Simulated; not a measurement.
# CO on Li(100): change of the work function, part 2 of 6

How does CO on the bridge site change the work function of Li(100) as the layer fills?

Plane-wave DFT, r2SCAN, built-in PAW (the session's first sound run).

So far, work function, upper face (eV): step 2 (the clean slab) 2.92.

## (3) Adsorbate added, k-mesh 3×3×1, coverage 0.111 ML

System of this step: CO/Li(100). The cell holds 47 atoms: 45 Li, 1 C and 1 O. Cell: a = 10.470 Å, b = 10.470 Å, c = 27.133 Å, α = 90.0°, β = 90.0°, γ = 90.0°. Vacuum lies along c.

The clean slab as it ended is repeated in the plane and the adsorbate is set on one face; the cell's size fixes the coverage, and the k-mesh shrinks with it to keep the sampling density about even. Adsorbate and upper layers relax, since the dipole depends on the height.

The input, input.yaml:

```yaml
crystal:
  lattice:
    - [10.47, 0.0, 0.0]
    - [0.0, 10.47, 0.0]
    - [0.0, 0.0, 27.1329745218]
  atoms:
    - { symbol: Li, position: [0.0, 0.0, 0.3316997181] }
    - { symbol: Li, position: [0.1666666667, 0.1666666667, 0.3960126079] }
    - { symbol: Li, position: [0.0, 0.0, 0.4575756014] }
    - { symbol: Li, position: [0.1666666667, 0.1666666667, 0.5194008401] }
    - { symbol: Li, position: [0.0, 0.0, 0.586603337] }
    - { symbol: Li, position: [0.0, 0.3333333333, 0.3316997181] }
    - { symbol: Li, position: [0.1666666667, 0.5, 0.3960126079] }
    - { symbol: Li, position: [0.0, 0.3333333333, 0.4575756014] }
    - { symbol: Li, position: [0.1666666667, 0.5, 0.5194008401] }
    - { symbol: Li, position: [0.0, 0.3333333333, 0.586603337] }
    - { symbol: Li, position: [0.0, 0.6666666667, 0.3316997181] }
    - { symbol: Li, position: [0.1666666667, 0.8333333333, 0.3960126079] }
    - { symbol: Li, position: [0.0, 0.6666666667, 0.4575756014] }
    - { symbol: Li, position: [0.1666666667, 0.8333333333, 0.5194008401] }
    - { symbol: Li, position: [0.0, 0.6666666667, 0.586603337] }
    - { symbol: Li, position: [0.3333333333, 0.0, 0.3316997181] }
    - { symbol: Li, position: [0.5, 0.1666666667, 0.3960126079] }
    - { symbol: Li, position: [0.3333333333, 0.0, 0.4575756014] }
    - { symbol: Li, position: [0.5, 0.1666666667, 0.5194008401] }
    - { symbol: Li, position: [0.3333333333, 0.0, 0.586603337] }
    - { symbol: Li, position: [0.3333333333, 0.3333333333, 0.3316997181] }
    - { symbol: Li, position: [0.5, 0.5, 0.3960126079] }
    - { symbol: Li, position: [0.3333333333, 0.3333333333, 0.4575756014] }
    - { symbol: Li, position: [0.5, 0.5, 0.5194008401] }
    - { symbol: Li, position: [0.3333333333, 0.3333333333, 0.586603337] }
    - { symbol: Li, position: [0.3333333333, 0.6666666667, 0.3316997181] }
    - { symbol: Li, position: [0.5, 0.8333333333, 0.3960126079] }
    - { symbol: Li, position: [0.3333333333, 0.6666666667, 0.4575756014] }
    - { symbol: Li, position: [0.5, 0.8333333333, 0.5194008401] }
    - { symbol: Li, position: [0.3333333333, 0.6666666667, 0.586603337] }
    - { symbol: Li, position: [0.6666666667, 0.0, 0.3316997181] }
    - { symbol: Li, position: [0.8333333333, 0.1666666667, 0.3960126079] }
    - { symbol: Li, position: [0.6666666667, 0.0, 0.4575756014] }
    - { symbol: Li, position: [0.8333333333, 0.1666666667, 0.5194008401] }
    - { symbol: Li, position: [0.6666666667, 0.0, 0.586603337] }
    - { symbol: Li, position: [0.6666666667, 0.3333333333, 0.3316997181] }
    - { symbol: Li, position: [0.8333333333, 0.5, 0.3960126079] }
    - { symbol: Li, position: [0.6666666667, 0.3333333333, 0.4575756014] }
    - { symbol: Li, position: [0.8333333333, 0.5, 0.5194008401] }
    - { symbol: Li, position: [0.6666666667, 0.3333333333, 0.586603337] }
    - { symbol: Li, position: [0.6666666667, 0.6666666667, 0.3316997181] }
    - { symbol: Li, position: [0.8333333333, 0.8333333333, 0.3960126079] }
    - { symbol: Li, position: [0.6666666667, 0.6666666667, 0.4575756014] }
    - { symbol: Li, position: [0.8333333333, 0.8333333333, 0.5194008401] }
    - { symbol: Li, position: [0.6666666667, 0.6666666667, 0.586603337] }
    - { symbol: C, position: [0.1666666667, 0.0, 0.6255478738] }
    - { symbol: O, position: [0.1666666667, 0.0, 0.6683002819] }
kpoints:
  mp_grid: { grid: [3, 3, 1] }
hamiltonian:
  xc: r2scan
scf:
  occupations: { method: fermi_dirac, width: 0.1 }
  convergence: { dr2_threshold: 1.0e-08 }
efield:
  axis: 3
  dipole_correction: true
  ramp_position: 0.97
  ramp_width: 0.06
relax:
  f_tol: 0.02
  max_steps: 60
  constraints:
    - { sites: [0, 1, 5, 6, 10, 11, 15, 16, 20, 21, 25, 26, 30, 31, 35, 36, 40, 41] }
output:
  bader: true
  write_potential: true
  write_density: true
  volumetric_format: npy
```

Started as:

```bash
dft run input.yaml --threads 4 --pin off --max-ram 12288MiB --backend cpu --events-out ev --progress --plain --runs-dir out
```

Numbers of over 12 decimals in the logs are rounded to 6 here.

Log:

```text
[...]
Crystal: 47 atoms, lattice volume = 2974.341 Å³
Basis set: ecut = 500 eV, 75451 PW (Γ), exchange–correlation on 320×320×800 points (64 copies of the dense FFT grid, shifted against one another)
Bands: 120, of which v1, the nominal top of the filled ones, is band 73 counted from 1 (72 counted from 0)
Symmetry: 4 space group operations
[...]
k-points: 4 of 9
[...]
SCF iter   1: F=—  HF=-10043.469841 eV  |F-HF|=—  |Δ(HF+E_count)|=         —  Δρ=3.68e-3  dr2=2.05e0  dr2_τ=2.42e-1  ethr=1.77e-3  p=-0.292 e·Å  D=-1.78e-2 V/Å  ΔV_dip=0.48 eV  dr2_dipole=6.42e-1  V_vac-E_F(+/−)=3.25/2.76 eV  ⟨swp⟩=15.5  Hψ=3591  notcnv=0  defer=19
[...]
SCF iter  10: F=-10043.416943 eV  HF=-10043.416943 eV  |F-HF|=2.47e-10  |Δ(HF+E_count)|=   2.05e-8  Δρ=1.31e-7  dr2=1.76e-9  dr2_τ=4.34e-11  ethr=6.90e-12  p=-0.067 e·Å  D=-4.07e-3 V/Å  ΔV_dip=0.11 eV  dr2_dipole=9.84e-11  V_vac-E_F(+/−)=3.04/2.93 eV  ⟨swp⟩=8.5  Hψ=1986  notcnv=0
SCF 1 converged in 10 iterations: F = -10043.416943 eV  dr2 = 1.76e-9
[...]
relax step   1: F+E_penalty+E_count = -10043.41694262 eV  Δ(F+E_penalty+E_count) = +0.000e0 eV  max|allowed force component| = 4.994e-1 eV/Å  Δτ_max = 0.0000 Å  (10 SCF iters, accepted)
[...]
SCF iter   8: F=-10043.549659 eV  HF=-10043.549659 eV  |F-HF|=9.30e-10  |Δ(HF+E_count)|=   1.53e-8  Δρ=1.72e-7  dr2=1.97e-9  dr2_τ=1.85e-11  ethr=6.90e-12  p=-0.092 e·Å  D=-5.60e-3 V/Å  ΔV_dip=0.15 eV  dr2_dipole=5.53e-11  V_vac-E_F(+/−)=3.08/2.93 eV  ⟨swp⟩=9.0  Hψ=2192  notcnv=0
SCF 2 converged in 8 iterations: F = -10043.549659 eV  dr2 = 1.97e-9
relax step   2: F+E_penalty+E_count = -10043.54965900 eV  Δ(F+E_penalty+E_count) = -1.327e-1 eV  max|allowed force component| = 9.458e-1 eV/Å  Δτ_max = 0.1469 Å  (8 SCF iters, accepted)
SCF iter   1: F=—  HF=-10043.745599 eV  |F-HF|=—  |Δ(HF+E_count)|=         —  Δρ=5.48e-3  dr2=4.35e-1  dr2_τ=1.39e0  ethr=2.60e-3  p=-0.092 e·Å  D=-5.60e-3 V/Å  ΔV_dip=0.15 eV  dr2_dipole=2.06e-2  V_vac-E_F(+/−)=3.08/2.92 eV  ⟨swp⟩=3.8  Hψ=1246  notcnv=0  defer=22
[...]
SCF iter   8: F=-10043.664962 eV  HF=-10043.664962 eV  |F-HF|=7.13e-9  |Δ(HF+E_count)|=   3.03e-8  Δρ=2.03e-7  dr2=2.26e-9  dr2_τ=5.01e-11  ethr=6.90e-12  p=-0.106 e·Å  D=-6.42e-3 V/Å  ΔV_dip=0.17 eV  dr2_dipole=1.79e-13  V_vac-E_F(+/−)=3.10/2.92 eV  ⟨swp⟩=8.8  Hψ=2199  notcnv=0
SCF 3 converged in 8 iterations: F = -10043.664962 eV  dr2 = 2.26e-9
[...]
relax step   3: F+E_penalty+E_count = -10043.66496169 eV  Δ(F+E_penalty+E_count) = -1.153e-1 eV  max|allowed force component| = 9.406e-1 eV/Å  Δτ_max = 0.1920 Å  (8 SCF iters, accepted)
[...]
relax step   4: F+E_penalty+E_count = -10043.73522324 eV  Δ(F+E_penalty+E_count) = -7.026e-2 eV  max|allowed force component| = 4.685e-1 eV/Å  Δτ_max = 0.1952 Å  (8 SCF iters, accepted)
[...]
relax step   5: F+E_penalty+E_count = -10043.73715480 eV  Δ(F+E_penalty+E_count) = -1.932e-3 eV  max|allowed force component| = 2.435e0 eV/Å  Δτ_max = 0.2000 Å  (9 SCF iters, accepted)
[...]
relax step   6: F+E_penalty+E_count = -10043.77090636 eV  Δ(F+E_penalty+E_count) = -3.375e-2 eV  max|allowed force component| = 1.649e-1 eV/Å  Δτ_max = 0.0618 Å  (8 SCF iters, accepted)
[...]
relax step   7: F+E_penalty+E_count = -10043.77190382 eV  Δ(F+E_penalty+E_count) = -9.975e-4 eV  max|allowed force component| = 2.331e-2 eV/Å  Δτ_max = 0.0291 Å  (7 SCF iters, accepted)
SCF iter   1: F=—  HF=-10043.766164 eV  |F-HF|=—  |Δ(HF+E_count)|=         —  Δρ=1.55e-4  dr2=4.38e-3  dr2_τ=1.15e-3  ethr=4.04e-5  p=-0.115 e·Å  D=-6.98e-3 V/Å  ΔV_dip=0.19 eV  dr2_dipole=2.56e-4  V_vac-E_F(+/−)=3.10/2.91 eV  ⟨swp⟩=4.0  Hψ=1038  notcnv=0  defer=7
[...]
SCF iter   6: F=-10043.772389 eV  HF=-10043.772389 eV  |F-HF|=2.46e-9  |Δ(HF+E_count)|=   3.15e-8  Δρ=3.99e-7  dr2=6.74e-9  dr2_τ=5.79e-10  ethr=6.90e-12  p=-0.115 e·Å  D=-6.99e-3 V/Å  ΔV_dip=0.19 eV  dr2_dipole=1.09e-10  V_vac-E_F(+/−)=3.10/2.91 eV  ⟨swp⟩=9.0  Hψ=2227  notcnv=0
SCF 8 converged in 6 iterations: F = -10043.772389 eV  dr2 = 6.74e-9
relax step   8: F+E_penalty+E_count = -10043.77238888 eV  Δ(F+E_penalty+E_count) = -4.851e-4 eV  max|allowed force component| = 7.291e-3 eV/Å  Δτ_max = 0.0177 Å  (6 SCF iters, accepted)
NSCF: frozen V_eff on 4 k-points
the search or the solves at the SCF's close may have found levels that the self-consistency loop had missed (the run counts none). By its estimate they hold under 1e-12 electrons; where the run keeps them, the occupations were computed again with them
[...]
SCF iter   2: F=-10043.772389 eV  HF=-10043.772389 eV  |F-HF|=3.58e-10  |Δ(HF+E_count)|=  5.98e-10  Δρ=1.71e-7  dr2=1.28e-9  dr2_τ=1.36e-10  ethr=4.64e-12  p=-0.115 e·Å  D=-6.99e-3 V/Å  ΔV_dip=0.19 eV  dr2_dipole=5.26e-11  V_vac-E_F(+/−)=3.10/2.91 eV  ⟨swp⟩=7.8  Hψ=1844  notcnv=0
SCF 9 converged in 2 iterations: F = -10043.772389 eV  dr2 = 1.28e-9
[...]
SCF converged after 2 iterations
Free energy (F): -10043.772389 eV
[...]
Internal energy: -10043.116086 eV  (E = F + TS)
E sigma→0 (E₀):  -10043.444238 eV
Entropy (-TS):   -0.656303 eV (-13.964 meV/atom)
Fermi energy:    -1.580424 eV
Dipole field:    D = -0.006993 V/Å  (p = -0.114939 e·Å, saw-weighted, corrected)
Work function:   Φ+ = 3.1024 eV   Φ− = 2.9127 eV
[...]
--- Forces (eV/Å), atoms counted from 1 ---
  atom   1  Li     0.00396088     0.00000000    -0.03746552
  atom   2  Li     0.00000000     0.02252948     0.00466567
  atom   3  Li     0.00071600     0.00000000    -0.00174103
  atom   4  Li     0.00000000     0.00046499     0.00017304
  atom   5  Li     0.00078219     0.00000000     0.00042450
  atom   6  Li    -0.00038355    -0.00280947    -0.05376497
  atom   7  Li     0.00000000     0.00000000     0.06830474
  atom   8  Li     0.00075139     0.00015082     0.00156541
  atom   9  Li     0.00000000     0.00000000     0.00126323
  atom  10  Li     0.00079358     0.00287128    -0.00075334
  atom  11  Li    -0.00038355     0.00280947    -0.05376497
  atom  12  Li     0.00000000    -0.02252948     0.00466567
  atom  13  Li     0.00075139    -0.00015082     0.00156541
  atom  14  Li     0.00000000    -0.00046499     0.00017304
  atom  15  Li     0.00079358    -0.00287128    -0.00075334
  atom  16  Li    -0.00396088     0.00000000    -0.03746552
  atom  17  Li    -0.00486854    -0.03055393     0.06541470
  atom  18  Li    -0.00071600     0.00000000    -0.00174103
  atom  19  Li     0.00241546    -0.00021892     0.00009733
  atom  20  Li    -0.00078219     0.00000000     0.00042450
  atom  21  Li     0.00038355    -0.00280947    -0.05376497
  atom  22  Li     0.09008486     0.00000000     0.03568759
  atom  23  Li    -0.00075139     0.00015082     0.00156541
  atom  24  Li    -0.00276661     0.00000000     0.00164151
  atom  25  Li    -0.00079358     0.00287128    -0.00075334
  atom  26  Li     0.00038355     0.00280947    -0.05376497
  atom  27  Li    -0.00486854     0.03055393     0.06541470
  atom  28  Li    -0.00075139    -0.00015082     0.00156541
  atom  29  Li     0.00241546     0.00021892     0.00009733
  atom  30  Li    -0.00079358    -0.00287128    -0.00075334
  atom  31  Li     0.00000000     0.00000000    -0.05934407
  atom  32  Li     0.00486854    -0.03055393     0.06541470
  atom  33  Li     0.00000000     0.00000000     0.00199190
  atom  34  Li    -0.00241546    -0.00021892     0.00009733
  atom  35  Li     0.00000000     0.00000000    -0.00236315
  atom  36  Li     0.00000000    -0.00406815    -0.03430988
  atom  37  Li    -0.09008486     0.00000000     0.03568759
  atom  38  Li     0.00000000    -0.00269090    -0.00037883
  atom  39  Li     0.00276661     0.00000000     0.00164151
  atom  40  Li     0.00000000    -0.00140251     0.00021101
  atom  41  Li     0.00000000     0.00406815    -0.03430988
  atom  42  Li     0.00486854     0.03055393     0.06541470
  atom  43  Li     0.00000000     0.00269090    -0.00037883
  atom  44  Li    -0.00241546     0.00021892     0.00009733
  atom  45  Li     0.00000000     0.00140251     0.00021101
  atom  46  C      0.00000000     0.00000000     0.00722471
  atom  47  O      0.00000000     0.00000000    -0.00523072
  max |Σ_I F_I| component: 1.01e-4 eV/Å
--- Band table (eV) ---
  k-point 0: bands = [... 69 lower, -1.9710, -1.9638, -1.9334, -1.8213, -1.4962, -1.1348, -1.1269, -0.7618, ... 43 higher]
  k-point 1: bands = [... 69 lower, -1.8329, -1.7670, -1.5959, -1.4422, -1.4317, -1.3340, -1.2786, -1.2036, ... 43 higher]
  k-point 2: bands = [... 69 lower, -1.9141, -1.7566, -1.4932, -1.4734, -1.3683, -1.3312, -1.2562, -1.2275, ... 43 higher]
  k-point 3: bands = [... 69 lower, -1.8895, -1.8420, -1.7962, -1.5753, -1.5579, -1.4145, -1.3901, -1.3187, ... 43 higher]
--- Relaxed structure (8 steps of the walk, 8 accepted, 0 SCFs on fresh bases) ---
  F+E_penalty+E_count = -10043.77238888 eV   max|allowed force component| = 7.291e-3 eV/Å
  atoms:
    - { symbol: Li, position: [1.6666660959142907e-11, 0.0, 0.331700] }
    - { symbol: Li, position: [0.166667, 0.1666666667, 0.3960126079] }
    - { symbol: Li, position: [0.00417575, 0.0, 0.458472] }
    - { symbol: Li, position: [0.166667, 0.178345, 0.514981] }
    - { symbol: Li, position: [0.032788, 0.0, 0.586385] }
    - { symbol: Li, position: [1.6666660959142907e-11, 0.3333333333, 0.331700] }
    - { symbol: Li, position: [0.166667, 0.5, 0.3960126079] }
    - { symbol: Li, position: [-0.00355047, 0.334478, 0.455784] }
    - { symbol: Li, position: [0.166667, 0.5, 0.518250] }
    - { symbol: Li, position: [0.00345417, 0.329618, 0.586866] }
    - { symbol: Li, position: [1.6666660959142907e-11, 0.666667, 0.331700] }
    - { symbol: Li, position: [0.166667, 0.8333333333, 0.3960126079] }
    - { symbol: Li, position: [-0.00355047, 0.665522, 0.455784] }
    - { symbol: Li, position: [0.166667, 0.821655, 0.514981] }
    - { symbol: Li, position: [0.00345417, 0.670382, 0.586866] }
    - { symbol: Li, position: [0.333333, 0.0, 0.331700] }
    - { symbol: Li, position: [0.500000, 0.1666666667, 0.3960126079] }
    - { symbol: Li, position: [0.329158, 0.0, 0.458472] }
    - { symbol: Li, position: [0.492780, 0.161255, 0.521030] }
    - { symbol: Li, position: [0.300546, 0.0, 0.586385] }
    - { symbol: Li, position: [0.333333, 0.3333333333, 0.331700] }
    - { symbol: Li, position: [0.500000, 0.5, 0.3960126079] }
    - { symbol: Li, position: [0.336884, 0.334478, 0.455784] }
    - { symbol: Li, position: [0.494803, 0.5, 0.519744] }
    - { symbol: Li, position: [0.329879, 0.329618, 0.586866] }
    - { symbol: Li, position: [0.333333, 0.666667, 0.331700] }
    - { symbol: Li, position: [0.500000, 0.8333333333, 0.3960126079] }
    - { symbol: Li, position: [0.336884, 0.665522, 0.455784] }
    - { symbol: Li, position: [0.492780, 0.838745, 0.521030] }
    - { symbol: Li, position: [0.329879, 0.670382, 0.586866] }
    - { symbol: Li, position: [0.666667, 0.0, 0.331700] }
    - { symbol: Li, position: [0.833333, 0.1666666667, 0.3960126079] }
    - { symbol: Li, position: [0.666667, 0.0, 0.458464] }
    - { symbol: Li, position: [0.840553, 0.161255, 0.521030] }
    - { symbol: Li, position: [0.666667, 0.0, 0.587853] }
    - { symbol: Li, position: [0.666667, 0.3333333333, 0.331700] }
    - { symbol: Li, position: [0.833333, 0.5, 0.3960126079] }
    - { symbol: Li, position: [0.666667, 0.331526, 0.460161] }
    - { symbol: Li, position: [0.838531, 0.5, 0.519744] }
    - { symbol: Li, position: [0.666667, 0.335377, 0.584280] }
    - { symbol: Li, position: [0.666667, 0.666667, 0.331700] }
    - { symbol: Li, position: [0.833333, 0.8333333333, 0.3960126079] }
    - { symbol: Li, position: [0.666667, 0.668474, 0.460161] }
    - { symbol: Li, position: [0.840553, 0.838745, 0.521030] }
    - { symbol: Li, position: [0.666667, 0.664623, 0.584280] }
    - { symbol: C, position: [0.166667, 0.0, 0.650174] }
    - { symbol: O, position: [0.166667, 0.0, 0.692552] }
--- Bader charges: 47 sites ---
  site symbol  charge [e]  shift [e] shared [e]
     0     Li      0.8182     0.0014     0.0078
     1     Li      0.8225     0.0001    -0.0160
     2     Li      0.8286     0.0001     0.0160
     3     Li      0.8220     0.0001    -0.0199
     4     Li      0.8346     0.0008     0.2464
     5     Li      0.8221     0.0015     0.0038
     6     Li      0.8222     0.0001    -0.0057
     7     Li      0.8271     0.0001     0.0058
     8     Li      0.8274     0.0001    -0.0070
     9     Li      0.8253     0.0013     0.0419
    10     Li      0.8221     0.0015     0.0038
    11     Li      0.8225     0.0001    -0.0160
    12     Li      0.8271     0.0001     0.0058
    13     Li      0.8220     0.0001    -0.0199
    14     Li      0.8253     0.0013     0.0419
    15     Li      0.8182     0.0014     0.0078
    16     Li      0.8226     0.0001    -0.0110
    17     Li      0.8286     0.0001     0.0160
    18     Li      0.8235     0.0002    -0.0014
    19     Li      0.8346     0.0008     0.2463
    20     Li      0.8221     0.0015     0.0038
    21     Li      0.8221     0.0001    -0.0154
    22     Li      0.8271     0.0001     0.0058
    23     Li      0.8234     0.0001    -0.0116
    24     Li      0.8253     0.0013     0.0419
    25     Li      0.8221     0.0015     0.0038
    26     Li      0.8226     0.0001    -0.0110
    27     Li      0.8271     0.0001     0.0058
    28     Li      0.8235     0.0002    -0.0014
    29     Li      0.8253     0.0013     0.0419
    30     Li      0.8219     0.0015    -0.0027
    31     Li      0.8226     0.0001    -0.0110
    32     Li      0.8297     0.0002     0.0112
    33     Li      0.8235     0.0002    -0.0014
    34     Li      0.8227     0.0023     0.0167
    35     Li      0.8215     0.0014     0.0064
    36     Li      0.8221     0.0001    -0.0154
    37     Li      0.8316     0.0001     0.0240
    38     Li      0.8234     0.0001    -0.0116
    39     Li      0.8187     0.0019    -0.0013
    40     Li      0.8215     0.0014     0.0064
    41     Li      0.8226     0.0001    -0.0110
    42     Li      0.8316     0.0001     0.0240
    43     Li      0.8235     0.0002    -0.0014
    44     Li      0.8187     0.0019    -0.0013
    45      C      0.5899     0.0036     0.5516
    46      O     -1.1730     0.0034    -1.1938
  maxima off the nuclei: 48, with 36.5093 electrons
  on the straight line to a nucleus their density falls by 2.0e-2 to 7.1e-2 of itself; PAW files or a low cutoff
  can make one that falls by little (a run on other files and one at a higher cutoff tell): if they did, read the shared
  charge, to which what the maxima have on the atom's side is counted
  estimated error of the sums over rays = 8.8e-4 e
```

It took 26 min on 4 threads of Arm Neoverse V1, shared host; peak memory 11 GiB.

This run has no spin polarisation although its electron count is odd.

The steps of the relaxation:

| step | energy less that of the first step (eV) | largest force component (eV/Å) |
| --- | --- | --- |
| 1 | 0.0000 | 0.4994 |
| 2 | -0.1327 | 0.9458 |
| 3 | -0.2480 | 0.9406 |
| 4 | -0.3183 | 0.4685 |
| 5 | -0.3202 | 2.4345 |
| 6 | -0.3540 | 0.1649 |
| 7 | -0.3550 | 0.0233 |
| 8 | -0.3554 | 0.0073 |

Forces are held to the 4 operations that the run works with; a distortion that breaks them can't arise in this run.

The atoms that moved most (Å):

```
atom      dx      dy      dz  length
 C46   0.000   0.000   0.668   0.668
 O47   0.000   0.000   0.658   0.658
Li20  -0.343   0.000  -0.006   0.343
 Li5   0.343   0.000  -0.006   0.343
Li14   0.000  -0.122  -0.120   0.171
 Li4   0.000   0.122  -0.120   0.171
Li29  -0.076   0.057   0.044   0.104
Li19  -0.076  -0.057   0.044   0.104
```

Numbers from this step:

| Item | Value |
| --- | --- |
| energy at zero smearing | -10043.4442 eV |
| work function, upper face | 3.102 eV |
| work function, lower face | 2.913 eV |
| dipole along the normal | -0.1149 e·Å |
| step between the vacuum levels | 0.1897 eV |

Running mean over 1.745 Å of the planar mean; the ramp of the sawtooth is left out. Table of electron's electrostatic potential energy less the Fermi level by z:

z (Å), electron's electrostatic potential energy less the Fermi level (eV) and a bar from the least value:
```
        4       2.91 #############################
        5       2.90 ############################
        6       2.85 ############################
        7       2.54 ##########################
        8       0.94 ##############
        9      -0.85 
       10      -0.75 #
       11      -0.72 #
       12      -0.75 #
       13      -0.82 
       14      -0.66 #
       15      -0.55 ##
       16      -0.77 #
       17       0.88 #############
       18       2.01 ######################
       19       2.59 ##########################
       20       3.02 #############################
       21       3.10 ##############################
       22       3.10 ##############################
       23       3.10 ##############################
       24       3.10 ##############################
```

The relaxation took 8 steps and lowered the energy by 0.36 eV; the largest force on the free atoms ends at 0.0073 eV/Å.

The covered face has 3.10 eV, +0.19 eV against the clean one; the bare back face has moved by -0.01 eV, a measure of how thin the slab is.

[end of part 2 of 6]

[Logs are printed without paths, hosts, clocks, repeated set-up lines and the standing remarks that a program may print on its own settings, such as how far it seeks lower states.]

[Hosts, paths, dates, database ids (printed as entryN), source tags and the programs' standing remarks are cut or masked in the printed files.]

[Maps of the electrostatic potential energy from the program leave out the sawtooth potential of an applied field or a dipole correction, so their vacuum need not be flat; planar profiles and work functions include it.]
